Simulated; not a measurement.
# Random diamond-structure alloy of Si and Ge (64 atoms): atom by atom

Diamond-structure Si, 2 x 2 x 2 conventional cells, 31 of 64 Si sites given to Ge at random (x = 0.484), lattice by Vegard's rule (a = 5.541 Å); minimised with a classical potential.

Calculated values (Kohn-Sham DFT, PBE, PAW (set soft_2), plane waves; cutoff 420 eV, Γ point, gaussian smearing of 0.025 eV) for the geometry as built.

Cell vectors (Å):

```
11.082 0.000 0.000
0.000 11.082 0.000
0.000 0.000 11.082
```

Positions (Å):

```
1 Si 11.080 0.009 0.013
2 Si 1.382 1.376 1.380
3 Si 0.011 2.734 2.741
4 Ge 1.384 4.097 4.150
5 Si 2.755 0.031 2.776
6 Si 4.137 1.360 4.170
7 Si 2.747 2.771 0.029
8 Si 4.148 4.125 1.375
9 Ge 0.030 0.014 5.535
10 Si 1.397 1.400 6.920
11 Ge 11.076 2.761 8.318
12 Si 1.414 4.134 9.699
13 Ge 2.755 11.067 8.300
14 Ge 4.146 1.378 9.735
15 Si 2.773 2.720 5.538
16 Ge 4.122 4.143 6.922
17 Ge 0.006 5.517 11.062
18 Ge 1.397 6.950 1.361
19 Ge 11.079 8.361 2.761
20 Si 1.424 9.715 4.150
21 Ge 2.786 5.523 2.758
22 Ge 4.159 6.949 4.169
23 Si 2.754 8.350 11.061
24 Ge 4.139 9.728 1.369
25 Ge 11.063 5.513 5.555
26 Ge 1.416 6.933 6.930
27 Ge 0.013 8.335 8.342
28 Si 1.374 9.721 9.737
29 Si 2.756 5.519 8.331
30 Ge 4.130 6.938 9.698
31 Si 2.777 8.353 5.537
32 Si 4.163 9.708 6.890
33 Si 5.560 11.066 11.067
34 Ge 6.944 1.359 1.372
35 Ge 5.530 2.763 2.791
36 Si 6.953 4.152 4.153
37 Si 8.312 11.053 2.766
38 Ge 9.682 1.395 4.132
39 Si 8.339 2.733 11.065
40 Ge 9.683 4.123 1.394
41 Si 5.524 11.071 5.514
42 Ge 6.943 1.360 6.901
43 Ge 5.543 2.759 8.314
44 Ge 6.969 4.152 9.700
45 Si 8.312 0.010 8.358
46 Si 9.702 1.358 9.717
47 Si 8.313 2.795 5.532
48 Si 9.659 4.143 6.937
49 Ge 5.551 5.544 0.035
50 Si 6.964 6.937 1.392
51 Ge 5.574 8.333 2.762
52 Si 6.921 9.740 4.152
53 Si 8.280 5.526 2.758
54 Ge 9.669 6.918 4.134
55 Si 8.293 8.340 0.022
56 Si 9.679 9.729 1.362
57 Ge 5.573 5.536 5.548
58 Si 6.938 6.916 6.947
59 Ge 5.560 8.340 8.298
60 Si 6.945 9.715 9.716
61 Si 8.311 5.542 8.281
62 Ge 9.654 6.932 9.701
63 Ge 8.271 8.327 5.544
64 Ge 9.683 9.726 6.948
```

**Question.** What force acts on each atom, and what charge does it carry?

Columns: atom, q, fx, fy, fz (forces in eV/Å, q the intrinsic-atomic-orbital charge in e).

```
1 0.00 -0.019 -0.024 -0.007
2 0.00 -0.050 0.069 0.062
3 0.06 0.010 -0.026 -0.027
4 -0.04 0.021 -0.168 -0.016
5 0.03 -0.005 -0.026 0.053
6 0.01 -0.077 -0.023 0.052
7 0.03 0.027 0.040 -0.012
8 0.07 -0.069 -0.001 0.002
9 -0.05 0.155 0.009 0.004
10 0.07 0.061 0.004 -0.078
11 -0.09 0.012 0.022 -0.031
12 0.05 0.036 0.041 0.027
13 -0.06 -0.065 -0.047 -0.059
14 -0.05 0.014 -0.002 0.133
15 0.05 -0.021 -0.039 0.050
16 -0.05 -0.144 -0.014 -0.014
17 -0.02 0.072 -0.059 -0.070
18 -0.02 0.088 0.070 -0.096
19 -0.05 0.027 0.127 -0.001
20 0.05 0.035 0.027 0.007
21 -0.02 0.053 -0.063 -0.061
22 -0.02 -0.047 0.070 0.063
23 0.07 -0.073 0.061 -0.006
24 -0.07 -0.046 0.036 -0.084
25 -0.02 -0.058 -0.081 0.064
26 -0.04 0.111 0.002 0.027
27 -0.03 0.065 0.065 0.106
28 0.04 0.021 -0.061 0.031
29 0.07 -0.009 -0.046 0.002
30 -0.05 -0.162 -0.007 0.005
31 0.04 0.049 0.052 -0.023
32 0.05 -0.018 -0.016 -0.088
33 0.06 0.026 -0.029 -0.036
34 -0.06 0.066 -0.088 -0.098
35 -0.07 -0.049 0.060 0.057
36 0.05 0.030 0.055 0.017
37 0.05 -0.010 -0.023 0.004
38 -0.07 -0.033 0.062 -0.086
39 0.07 0.038 -0.009 -0.007
40 -0.07 -0.048 -0.088 0.044
41 0.02 -0.039 -0.045 -0.056
42 -0.06 0.042 -0.025 -0.034
43 0.00 -0.005 0.018 0.015
44 -0.04 0.146 -0.020 -0.031
45 0.05 0.025 -0.037 0.051
46 0.01 -0.060 0.000 0.042
47 0.05 0.017 0.067 -0.014
48 0.04 -0.074 0.050 -0.019
49 -0.04 0.010 -0.014 0.109
50 0.04 0.026 0.002 0.036
51 -0.05 0.131 0.028 0.007
52 0.04 -0.004 0.000 -0.033
53 0.04 -0.020 0.005 -0.008
54 -0.02 -0.097 -0.063 -0.062
55 0.03 0.007 -0.002 0.001
56 0.02 -0.038 -0.006 0.037
57 -0.05 0.135 0.003 0.036
58 0.06 0.058 -0.058 -0.001
59 -0.07 0.082 0.040 -0.081
60 0.02 -0.014 0.044 0.057
61 0.04 -0.017 0.014 -0.062
62 -0.05 -0.126 0.005 -0.023
63 -0.04 -0.145 0.007 0.031
64 -0.02 -0.053 0.054 0.086
```

Only the Γ point is sampled, in a cell whose shortest periodic width is 11 Å.

The r.m.s. force component is 0.0569 eV/Å; the longest force, 0.170 eV/Å, acts on Ge4.

Cost of the run (SCF and DOS, PBE, Si33Ge31, 64 atoms, k-mesh 1×1×1, cutoff 420 eV): 16 s of wall time on 4 threads of Arm Neoverse V2, shared host.

[Logs are printed without paths, hosts, clocks, repeated set-up lines and the standing remarks that a program may print on its own settings, such as how far it seeks lower states.]

[Hosts, paths, dates, database ids (printed as entryN), source tags and the programs' standing remarks are cut or masked in the printed files.]
